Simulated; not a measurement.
# Te on Os(0001): change of the work function, part 2 of 5

How does Te on the hcp site change the work function of Os(0001) as the layer fills?

Plane-wave DFT, r2SCAN, built-in PAW (the session's first sound run).

So far, work function, upper face (eV): step 2 (the clean slab) 5.39.

## Step 3: The covered slab, k-mesh 7×7×1, coverage 0.25 ML

System of this step: Te/Os(0001). The cell holds 17 atoms: 16 Os and 1 Te. Cell: a = 5.480 Å, b = 5.480 Å, c = 26.904 Å, α = 90.0°, β = 90.0°, γ = 60.0°. Vacuum lies along c.

The clean slab as it ended is repeated in the plane and the adsorbate is set on one face; the cell's size fixes the coverage, and the k-mesh shrinks with it to keep the sampling density about even. Adsorbate and upper layers relax, since the dipole depends on the height.

File input.yaml:

```yaml
crystal:
  lattice:
    - [5.48, 0.0, 0.0]
    - [2.74, 4.7458192128, 0.0]
    - [0.0, 0.0, 26.9036622771]
  atoms:
    - { symbol: Os, position: [0.3333333333, 0.3333333333, 0.3345269468] }
    - { symbol: Os, position: [0.0, 0.0, 0.4149334721] }
    - { symbol: Os, position: [0.3333333333, 0.3333333333, 0.4949900227] }
    - { symbol: Os, position: [0.0, 0.0, 0.5724375507] }
    - { symbol: Os, position: [0.3333333333, 0.8333333333, 0.3345269468] }
    - { symbol: Os, position: [0.0, 0.5, 0.4149334721] }
    - { symbol: Os, position: [0.3333333333, 0.8333333333, 0.4949900227] }
    - { symbol: Os, position: [0.0, 0.5, 0.5724375507] }
    - { symbol: Os, position: [0.8333333333, 0.3333333333, 0.3345269468] }
    - { symbol: Os, position: [0.5, 0.0, 0.4149334721] }
    - { symbol: Os, position: [0.8333333333, 0.3333333333, 0.4949900227] }
    - { symbol: Os, position: [0.5, 0.0, 0.5724375507] }
    - { symbol: Os, position: [0.8333333333, 0.8333333333, 0.3345269468] }
    - { symbol: Os, position: [0.5, 0.5, 0.4149334721] }
    - { symbol: Os, position: [0.8333333333, 0.8333333333, 0.4949900227] }
    - { symbol: Os, position: [0.5, 0.5, 0.5724375507] }
    - { symbol: Te, position: [0.3333333333, 0.3333333333, 0.6654730532] }
kpoints:
  mp_grid: { grid: [7, 7, 1] }
hamiltonian:
  xc: r2scan
scf:
  occupations: { method: fermi_dirac, width: 0.1 }
  convergence: { dr2_threshold: 1.0e-08 }
efield:
  axis: 3
  dipole_correction: true
  ramp_position: 0.97
  ramp_width: 0.06
relax:
  f_tol: 0.02
  max_steps: 60
  constraints: [{ sites: [0, 1, 4, 5, 8, 9, 12, 13] }]
output:
  bader: true
  dos: { projected: true, e_range: [-8, 4] }
  write_potential: true
  write_density: true
  volumetric_format: npy
  elf: true
```

Launch:

```console
$ dft run input.yaml --threads 4 --pin off --max-ram 12288MiB --backend cpu --events-out ev --progress --plain --runs-dir out
```

Numbers of over 12 decimals in the logs are rounded to 6 here.

Output:

```text
[...]
Crystal: 17 atoms, lattice volume = 699.686 Å³
Basis set: ecut = 500 eV, 17631 PW (Γ), exchange–correlation on 160×160×800 points (64 copies of the dense FFT grid, shifted against one another)
Bands: 164, of which v1, the nominal top of the filled ones, is band 136 counted from 1 (135 counted from 0)
Symmetry: 6 space group operations
[...]
k-points: 8 of 49 (time reversal used)
[...]
SCF iter   1: F=—  HF=-189348.077201 eV  |F-HF|=—  |Δ(HF+E_count)|=         —  Δρ=8.30e-3  dr2=3.59e0  dr2_τ=3.26e-1  ethr=1.77e-3  p=0.220 e·Å  D=5.68e-2 V/Å  ΔV_dip=-1.53 eV  dr2_dipole=1.96e0  V_vac-E_F(+/−)=4.11/5.64 eV  ⟨swp⟩=9.1  Hψ=6373  notcnv=0  defer=2
[...]
SCF iter  10: F=-189348.420394 eV  HF=-189348.420394 eV  |F-HF|=2.71e-9  |Δ(HF+E_count)|=   2.82e-8  Δρ=5.30e-7  dr2=2.73e-9  dr2_τ=2.57e-10  ethr=3.68e-12  p=0.094 e·Å  D=2.44e-2 V/Å  ΔV_dip=-0.66 eV  dr2_dipole=1.87e-10  V_vac-E_F(+/−)=4.72/5.37 eV  ⟨swp⟩=13.9  Hψ=9588  notcnv=0
SCF 1 converged in 10 iterations: F = -189348.420394 eV  dr2 = 2.73e-9
[...]
relax step   1: F+E_penalty+E_count = -189348.42039440 eV  Δ(F+E_penalty+E_count) = +0.000e0 eV  max|allowed force component| = 2.895e0 eV/Å  Δτ_max = 0.0000 Å  (10 SCF iters, accepted)
[...]
SCF iter   1: F=—  HF=-189348.298534 eV  |F-HF|=—  |Δ(HF+E_count)|=         —  Δρ=4.47e-3  dr2=3.74e-1  dr2_τ=1.31e0  ethr=1.12e-4  p=0.094 e·Å  D=2.44e-2 V/Å  ΔV_dip=-0.66 eV  dr2_dipole=1.11e-2  V_vac-E_F(+/−)=4.72/5.37 eV  ⟨swp⟩=2.0  Hψ=4764  notcnv=0  defer=5
[...]
eigensolver tolerance schedule calibrated: the retry pair's looser diagonalisation under-reported the residual by θ = 0.18 (0.13/decade); ethr = c·dr2/N_el runs at the constant in force after the calibration composes with the one it found (an armed cap, an earlier calibration), c = 6.1e-2
[...]
SCF iter   2: F=—  HF=-189349.000572 eV  |F-HF|=—  |Δ(HF+E_count)|=   7.02e-1  Δρ=3.67e-3  dr2=4.29e-1  dr2_τ=1.99e-2  ethr=8.42e-5  p=0.195 e·Å  D=5.05e-2 V/Å  ΔV_dip=-1.36 eV  dr2_dipole=1.15e-1  V_vac-E_F(+/−)=4.02/5.38 eV  ⟨swp⟩=3.1  Hψ=2989  notcnv=0  defer=5
[...]
SCF iter  10: F=-189348.930980 eV  HF=-189348.930980 eV  |F-HF|=4.31e-9  |Δ(HF+E_count)|=   2.87e-8  Δρ=4.42e-7  dr2=2.44e-9  dr2_τ=2.66e-10  ethr=2.25e-12  p=0.120 e·Å  D=3.11e-2 V/Å  ΔV_dip=-0.84 eV  dr2_dipole=1.01e-10  V_vac-E_F(+/−)=4.54/5.37 eV  ⟨swp⟩=14.5  Hψ=9749  notcnv=0
SCF 2 converged in 10 iterations: F = -189348.930980 eV  dr2 = 2.44e-9
relax step   2: F+E_penalty+E_count = -189348.93097957 eV  Δ(F+E_penalty+E_count) = -5.106e-1 eV  max|allowed force component| = 1.286e0 eV/Å  Δτ_max = 0.1949 Å  (10 SCF iters, accepted)
SCF iter   1: F=—  HF=-189348.464455 eV  |F-HF|=—  |Δ(HF+E_count)|=         —  Δρ=3.15e-3  dr2=1.03e-1  dr2_τ=9.03e-1  ethr=1.32e-3  p=0.120 e·Å  D=3.11e-2 V/Å  ΔV_dip=-0.84 eV  dr2_dipole=1.58e-2  V_vac-E_F(+/−)=4.55/5.38 eV  ⟨swp⟩=4.2  Hψ=2912  notcnv=0  defer=8
[...]
SCF iter  10: F=-189348.995010 eV  HF=-189348.995010 eV  |F-HF|=5.56e-9  |Δ(HF+E_count)|=   7.25e-9  Δρ=4.42e-7  dr2=1.88e-9  dr2_τ=1.85e-10  ethr=3.68e-12  p=0.133 e·Å  D=3.44e-2 V/Å  ΔV_dip=-0.93 eV  dr2_dipole=2.42e-10  V_vac-E_F(+/−)=4.46/5.39 eV  ⟨swp⟩=15.0  Hψ=9753  notcnv=0
SCF 3 converged in 10 iterations: F = -189348.995010 eV  dr2 = 1.88e-9
relax step   3: F+E_penalty+E_count = -189348.99501007 eV  Δ(F+E_penalty+E_count) = -6.403e-2 eV  max|allowed force component| = 9.468e-1 eV/Å  Δτ_max = 0.1966 Å  (10 SCF iters, accepted)
[...]
relax step   4: F+E_penalty+E_count = -189349.02747571 eV  Δ(F+E_penalty+E_count) = -3.247e-2 eV  max|allowed force component| = 1.062e-1 eV/Å  Δτ_max = 0.0551 Å  (9 SCF iters, accepted)
[...]
relax step   5: F+E_penalty+E_count = -189349.02991845 eV  Δ(F+E_penalty+E_count) = -2.443e-3 eV  max|allowed force component| = 4.107e-2 eV/Å  Δτ_max = 0.0095 Å  (8 SCF iters, accepted)
SCF iter   1: F=—  HF=-189349.024301 eV  |F-HF|=—  |Δ(HF+E_count)|=         —  Δρ=2.75e-4  dr2=1.54e-3  dr2_τ=1.74e-2  ethr=4.23e-6  p=0.134 e·Å  D=3.46e-2 V/Å  ΔV_dip=-0.93 eV  dr2_dipole=1.23e-4  V_vac-E_F(+/−)=4.46/5.39 eV  ⟨swp⟩=2.6  Hψ=2188  notcnv=0
[...]
SCF iter   7: F=-189349.030212 eV  HF=-189349.030212 eV  |F-HF|=1.07e-8  |Δ(HF+E_count)|=   2.29e-8  Δρ=9.44e-7  dr2=5.31e-9  dr2_τ=7.48e-10  ethr=3.68e-12  p=0.135 e·Å  D=3.48e-2 V/Å  ΔV_dip=-0.94 eV  dr2_dipole=2.55e-10  V_vac-E_F(+/−)=4.45/5.39 eV  ⟨swp⟩=12.6  Hψ=10025  notcnv=0
SCF 6 converged in 7 iterations: F = -189349.030212 eV  dr2 = 5.31e-9
relax step   6: F+E_penalty+E_count = -189349.03021183 eV  Δ(F+E_penalty+E_count) = -2.934e-4 eV  max|allowed force component| = 1.916e-2 eV/Å  Δτ_max = 0.0056 Å  (7 SCF iters, accepted)
NSCF: frozen V_eff on 8 k-points
[...]
SCF iter   2: F=-189349.030212 eV  HF=-189349.030212 eV  |F-HF|=1.34e-9  |Δ(HF+E_count)|=   1.21e-8  Δρ=5.23e-7  dr2=4.86e-9  dr2_τ=2.65e-10  ethr=1.95e-12  p=0.135 e·Å  D=3.48e-2 V/Å  ΔV_dip=-0.94 eV  dr2_dipole=3.89e-11  V_vac-E_F(+/−)=4.45/5.39 eV  ⟨swp⟩=10.0  Hψ=8865  notcnv=0
SCF 7 converged in 2 iterations: F = -189349.030212 eV  dr2 = 4.86e-9
[...]
SCF converged after 2 iterations
Free energy (F): -189349.030212 eV
[...]
Internal energy: -189348.629616 eV  (E = F + TS)
E sigma→0 (E₀):  -189348.829914 eV
Entropy (-TS):   -0.400596 eV (-23.564 meV/atom)
Fermi energy:    5.599889 eV
Dipole field:    D = 0.034840 V/Å  (p = 0.134717 e·Å, saw-weighted, corrected)
Work function:   Φ+ = 4.4494 eV   Φ− = 5.3868 eV
[...]
--- Forces (eV/Å), atoms counted from 1 ---
  atom   1  Os    -0.00000000     0.00000000     0.78422667
  atom   2  Os     0.00000000    -0.00000000    -1.21767710
  atom   3  Os     0.00000000     0.00000000     0.00372902
  atom   4  Os     0.00000000    -0.00000000    -0.00659131
  atom   5  Os    -0.00380209     0.00219514     0.91301908
  atom   6  Os     0.04179029    -0.02412764    -0.75647497
  atom   7  Os     0.01657554    -0.00956989     0.00504150
  atom   8  Os    -0.00445689     0.00257319    -0.01563612
  atom   9  Os    -0.00000000    -0.00439027     0.91301908
  atom  10  Os    -0.00000000     0.04825527    -0.75647497
  atom  11  Os    -0.00000000     0.01913979     0.00504150
  atom  12  Os     0.00000000    -0.00514637    -0.01563612
  atom  13  Os     0.00380209     0.00219514     0.91301908
  atom  14  Os    -0.04179029    -0.02412764    -0.75647497
  atom  15  Os    -0.01657554    -0.00956989     0.00504150
  atom  16  Os     0.00445689     0.00257319    -0.01563612
  atom  17  Te    -0.00000000     0.00000000    -0.00151604
  max |Σ_I F_I| component: 1.97e-5 eV/Å
--- Band table (eV; the first three rows and the last of 8) ---
  k-point 0: bands = [... 132 lower, 5.8485, 5.9395, 5.9395, 6.5244, 6.8375, 6.8375, 6.9035, 7.0131, ... 24 higher]
  k-point 1: bands = [... 132 lower, 5.7532, 5.8265, 5.8664, 5.9675, 5.9988, 6.1196, 6.7023, 7.0052, ... 24 higher]
  k-point 2: bands = [... 132 lower, 5.0133, 5.3594, 5.3958, 5.4812, 5.7671, 6.0665, 6.2912, 6.3502, ... 24 higher]
  k-point 7: bands = [... 132 lower, 4.8595, 4.9029, 5.1629, 5.2218, 5.2346, 5.7723, 5.8398, 5.9451, ... 24 higher]
--- Relaxed structure (6 steps of the walk, 6 accepted, 0 SCFs on fresh bases) ---
  F+E_penalty+E_count = -189349.03021183 eV   max|allowed force component| = 1.916e-2 eV/Å
  atoms:
    - { symbol: Os, position: [0.333333, 0.333333, 0.3345269468] }
    - { symbol: Os, position: [1.632680918509386e-17, 1.6326809185093856e-17, 0.4149334721] }
    - { symbol: Os, position: [0.333333, 0.333333, 0.494888] }
    - { symbol: Os, position: [1.6476951499707108e-17, 1.6026524555867365e-17, 0.571006] }
    - { symbol: Os, position: [0.333333, 0.833333, 0.3345269468] }
    - { symbol: Os, position: [2.7755575615628914e-17, 0.500000, 0.4149334721] }
    - { symbol: Os, position: [0.334356, 0.832822, 0.494749] }
    - { symbol: Os, position: [-0.00394175, 0.501971, 0.573106] }
    - { symbol: Os, position: [0.833333, 0.333333, 0.3345269468] }
    - { symbol: Os, position: [0.5, 1.6326809185093856e-17, 0.4149334721] }
    - { symbol: Os, position: [0.832822, 0.334356, 0.494749] }
    - { symbol: Os, position: [0.501971, -0.00394175, 0.573106] }
    - { symbol: Os, position: [0.833333, 0.833333, 0.3345269468] }
    - { symbol: Os, position: [0.5, 0.500000, 0.4149334721] }
    - { symbol: Os, position: [0.832822, 0.832822, 0.494749] }
    - { symbol: Os, position: [0.501971, 0.501971, 0.573106] }
    - { symbol: Te, position: [0.333333, 0.333333, 0.652792] }
--- Bader charges: 17 sites ---
  site symbol  charge [e]  shift [e]
     0     Os     -0.0791     0.0001
     1     Os      0.0738     0.0001
     2     Os      0.0773     0.0001
     3     Os     -0.0025     0.0001
     4     Os     -0.0773     0.0001
     5     Os      0.0704     0.0001
     6     Os      0.0550     0.0000
     7     Os     -0.0590     0.0001
     8     Os     -0.0773     0.0001
     9     Os      0.0704     0.0001
    10     Os      0.0550     0.0000
    11     Os     -0.0589     0.0001
    12     Os     -0.0773     0.0001
    13     Os      0.0704     0.0001
    14     Os      0.0550     0.0000
    15     Os     -0.0590     0.0001
    16     Te     -0.0371     0.0003
  estimated error of the sums over rays = 5.9e-4 e
```

Wall time 7.2 min (4 threads of Arm Neoverse V1, shared host); peak memory 4.7 GiB.

Step by step:

| step | energy less that of the first step (eV) | largest force component (eV/Å) |
| --- | --- | --- |
| 1 | 0.0000 | 2.8945 |
| 2 | -0.5106 | 1.2864 |
| 3 | -0.5746 | 0.9468 |
| 4 | -0.6071 | 0.1062 |
| 5 | -0.6095 | 0.0411 |
| 6 | -0.6098 | 0.0192 |

The run keeps the 6 symmetry operations that it works with, so distortions that break them were not tested.

The atoms that moved most (Å):

| atom | dx | dy | dz | length |
| --- | --- | --- | --- | --- |
| Te17 | 0.000 | 0.000 | -0.341 | 0.341 |
| Os4 | 0.000 | 0.000 | -0.039 | 0.039 |
| Os8 | -0.016 | 0.009 | 0.018 | 0.026 |
| Os12 | 0.000 | -0.019 | 0.018 | 0.026 |
| Os16 | 0.016 | 0.009 | 0.018 | 0.026 |
| Os15 | -0.004 | -0.002 | -0.006 | 0.008 |
| Os7 | 0.004 | -0.002 | -0.006 | 0.008 |
| Os11 | 0.000 | 0.005 | -0.006 | 0.008 |

Final coordinates:

```cif
data_structure
_symmetry_space_group_name_H-M 'P 1'
_symmetry_Int_Tables_number 1
_cell_length_a 5.4800
_cell_length_b 5.4800
_cell_length_c 26.9037
_cell_angle_alpha 90.000
_cell_angle_beta 90.000
_cell_angle_gamma 60.000
_cell_volume 699.69
loop_
_atom_site_label
_atom_site_type_symbol
_atom_site_fract_x
_atom_site_fract_y
_atom_site_fract_z
_atom_site_occupancy
Os1 Os 0.33333 0.33333 0.33453 1
Os2 Os 0.00000 0.00000 0.41493 1
Os3 Os 0.33333 0.33333 0.49489 1
Os4 Os 0.00000 0.00000 0.57101 1
Os5 Os 0.33333 0.83333 0.33453 1
Os6 Os 0.00000 0.50000 0.41493 1
Os7 Os 0.33436 0.83282 0.49475 1
Os8 Os 0.99606 0.50197 0.57311 1
Os9 Os 0.83333 0.33333 0.33453 1
Os10 Os 0.50000 0.00000 0.41493 1
Os11 Os 0.83282 0.33436 0.49475 1
Os12 Os 0.50197 0.99606 0.57311 1
Os13 Os 0.83333 0.83333 0.33453 1
Os14 Os 0.50000 0.50000 0.41493 1
Os15 Os 0.83282 0.83282 0.49475 1
Os16 Os 0.50197 0.50197 0.57311 1
Te17 Te 0.33333 0.33333 0.65279 1
```

This step gave:

```yaml
energy_at_zero_smearing: -189348.8299 eV
work_function_upper_face: 4.449 eV
work_function_lower_face: 5.387 eV
dipole_along_the_normal: 0.1347 e·Å
step_between_the_vacuum_levels: -0.9373 eV
```

Running mean over 2.16323 Å of the planar mean; the ramp of the sawtooth is left out. The electron's electrostatic potential energy less the Fermi level by z:

```
z (Å)  electron's electrostatic potential energy less the Fermi level (eV)
    4                                                                 5.39
    5                                                                 5.38
    6                                                                 5.29
    7                                                                 4.09
    8                                                                -4.96
    9                                                                -12.1
   10                                                                -12.6
   11                                                                -12.9
   12                                                                -13.1
   13                                                                -13.1
   14                                                                -13.5
   15                                                                -13.0
   16                                                                -10.3
   17                                                               -0.591
   18                                                                 2.33
   19                                                                 3.40
   20                                                                 4.36
   21                                                                 4.44
   22                                                                 4.45
   23                                                                 4.45
```

The density of states has structure finer than the step of the table below, so its rows give means over 0.25 eV, whole bins alone (the curve runs from -8 to 1.98 eV). Peaks (eV: height): -7.370: 48.0, -3.910: 35.9, -2.650: 38.8, -2.350: 35.1, -2.200: 34.5, -1.800: 33.8, 1.440: 41.8.

The density of states by energy, zero at the Fermi level; means over each step:

energy (eV), density of states (states/eV a cell) and a bar from the least value:
```
    -7.75        8.9 
    -7.50       11.9 ####
    -7.25       13.5 #######
    -7.00       13.4 #######
    -6.75       14.1 ########
    -6.50       15.0 #########
    -6.25       16.2 ###########
    -6.00       10.6 ###
    -5.75       11.5 ####
    -5.50       17.0 ############
    -5.25       18.3 ##############
    -5.00       15.2 ##########
    -4.75       17.0 ############
    -4.50       13.5 #######
    -4.25       12.6 ######
    -4.00       18.3 ##############
    -3.75       17.4 #############
    -3.50       22.2 ####################
    -3.25       18.7 ###############
    -3.00       18.5 ##############
    -2.75       27.7 ############################
    -2.50       28.8 ##############################
    -2.25       25.1 ########################
    -2.00       25.0 ########################
    -1.75       21.1 ##################
    -1.50       11.7 ####
    -1.25       12.8 ######
    -1.00       10.4 ##
    -0.75       13.6 #######
    -0.50       17.4 #############
    -0.25        9.2 
     0.00        9.5 #
     0.25       17.9 #############
     0.50       13.6 #######
     0.75       10.9 ###
     1.00       10.0 ##
     1.25       18.5 ##############
     1.50       27.9 #############################
     1.75       17.9 ##############
```

Projected DOS per atom over height of the atomic layer and energy from the Fermi level. Layers: Os4 Os4 Os4 Os4 Te from below.

Ten even steps from '0' (0.11 states/eV) to '9' (2.06 states/eV), each cell a mean:
```
46631
65563
33110
43241
42130
63241
42231
32233
65464
95563
95684
44563
55554
33345
44332
34432
34451
23330
34430
14630
14520
02310
```
Columns: height of the atomic layer (Å) from 9 to 17.6; rows upwards: energy from the Fermi level (eV) from -7.96 to 1.95.

Valence density in the ca plane at fractional y = 0.333, with atoms of Os and Te within 0.2 Å of it. It is the smooth field of the valence electrons, not physical close to the nuclei.

Ten steps, logarithmic in the rise over the least value, from '0' (0 e/Å³) to '9' (15 e/Å³), each cell a mean:
```
56653233332357653333321100000000000000000000
78874322223478874322221000000000000000000000
78874322223578874222221000000000000000000000
67764223322467763333221000000000000000000000
45543234432345543334431100000000000000000000
23322245542223322345532111100000000000000000
23322245542223322345532222211000000000000000
45543234432345543334332344432100000000000000
67764223322468763223223478752100000000000000
78874322223578874222223589963100000000000000
78874222222478874222223489853100000000000000
56653233332356653233322356642100000000000000
34432234432234432344432233321000000000000000
23222245542223322345532211110000000000000000
34332234432234332345432110000000000000000000
```
Columns run along c (16.0 Å, from fractional 0.32 to 0.91 of the cell), rows up along a (5.5 Å). Atoms in or near the plane, at fractional coordinates: Os at (0.33, 0.33), Os at (0.49, 0.33), Os at (0.33, 0.83), Os at (0.49, 0.83), Te at (0.65, 0.33).

Electrostatic potential energy in the ca plane at fractional y = 0.333, with atoms of Os and Te within 0.2 Å of it. With pseudopotentials it is smooth inside the atoms' cores, unlike the true potential.

Ten even steps from '0' (-50 eV) to '9' (10 eV), each cell a mean:
```
42247887788742247887789999999999999999999999
10015898898510016898999999999999999999999999
10015899998500016899999999999999999999999999
20036888888620037888899999999999999999999999
64468876678864468876689999999999999999999999
88889864468988888864578999999999999999999999
88889864468988888864578888899999999999999999
64468876678864468876688766678999999999999999
20026888888620027888888689967999999999999999
10015899998500015899987699977999999999999999
10016898898510016898887699977999999999999999
42247887788742247887788667768999999999999999
86678875578876688865578876789999999999999999
98889864468988889854478999999999999999999999
86688865578876688865579999999999999999999999
```
Columns run along c (16.0 Å, from fractional 0.32 to 0.91 of the cell; values clipped at the 3rd and 97th percentile), rows up along a (5.5 Å). Atoms in or near the plane, at fractional coordinates: Os at (0.33, 0.33), Os at (0.49, 0.33), Os at (0.33, 0.83), Os at (0.49, 0.83), Te at (0.65, 0.33).

ELF in the ca plane at fractional y = 0.333, with atoms of Os and Te within 0.2 Å of it. It is the smooth field of the valence electrons, not physical close to the nuclei.

Values, 8 rows by 16 columns, each cell a mean:
```
0.59 0.44 0.31 0.33 0.49 0.52 0.33 0.35 0.25 0.09 0.04 0.01 0.00 0.00 0.00 0.00
0.59 0.47 0.32 0.33 0.52 0.54 0.33 0.39 0.27 0.04 0.01 0.00 0.00 0.00 0.00 0.00
0.41 0.34 0.31 0.32 0.36 0.36 0.32 0.32 0.27 0.34 0.26 0.06 0.00 0.00 0.00 0.00
0.35 0.31 0.35 0.32 0.33 0.33 0.33 0.35 0.45 0.61 0.68 0.27 0.02 0.00 0.00 0.00
0.59 0.44 0.31 0.33 0.48 0.52 0.32 0.31 0.38 0.24 0.73 0.45 0.04 0.00 0.00 0.00
0.59 0.47 0.32 0.33 0.52 0.54 0.32 0.33 0.32 0.11 0.71 0.48 0.04 0.00 0.00 0.00
0.41 0.34 0.31 0.32 0.36 0.36 0.32 0.30 0.47 0.52 0.74 0.35 0.03 0.00 0.00 0.00
0.35 0.31 0.35 0.32 0.33 0.33 0.33 0.36 0.34 0.52 0.46 0.13 0.01 0.00 0.00 0.00
```
Columns run along c (16.0 Å, from fractional 0.32 to 0.91 of the cell), rows up along a (5.5 Å). Atoms in or near the plane, at fractional coordinates: Os at (0.33, 0.33), Os at (0.49, 0.33), Os at (0.33, 0.83), Os at (0.49, 0.83), Te at (0.65, 0.33).

The relaxation took 6 steps and lowered the energy by 0.61 eV; the largest force on the free atoms ends at 0.019 eV/Å.

By hand: a sheet of dipoles makes a step −p/(ε₀A) in the electron's potential. With e/ε₀ = 180.95 V·Å, p = 0.1347 e·Å and A = 26.01 Å², that is −180.95 × (0.1347) / 26.01 = -0.937 eV, and the two vacuum levels of the run differ by -0.937 eV.

The covered face has 4.45 eV, -0.94 eV against the clean one; the bare back face has moved by -0.05 eV, a measure of how thin the slab is.

[end of part 2 of 5]

[Logs are printed without paths, hosts, clocks, repeated set-up lines and the standing remarks that a program may print on its own settings, such as how far it seeks lower states.]

[Hosts, paths, dates, database ids (printed as entryN), source tags and the programs' standing remarks are cut or masked in the printed files.]

[Maps of the electrostatic potential energy from the program leave out the sawtooth potential of an applied field or a dipole correction, so their vacuum need not be flat; planar profiles and work functions include it.]

[The density of states shown here was stored with 400 of the rows of the run's finer table, so its peaks can read low, often by over a quarter, or be missed, and its means over a window can be off by a tenth or more.]
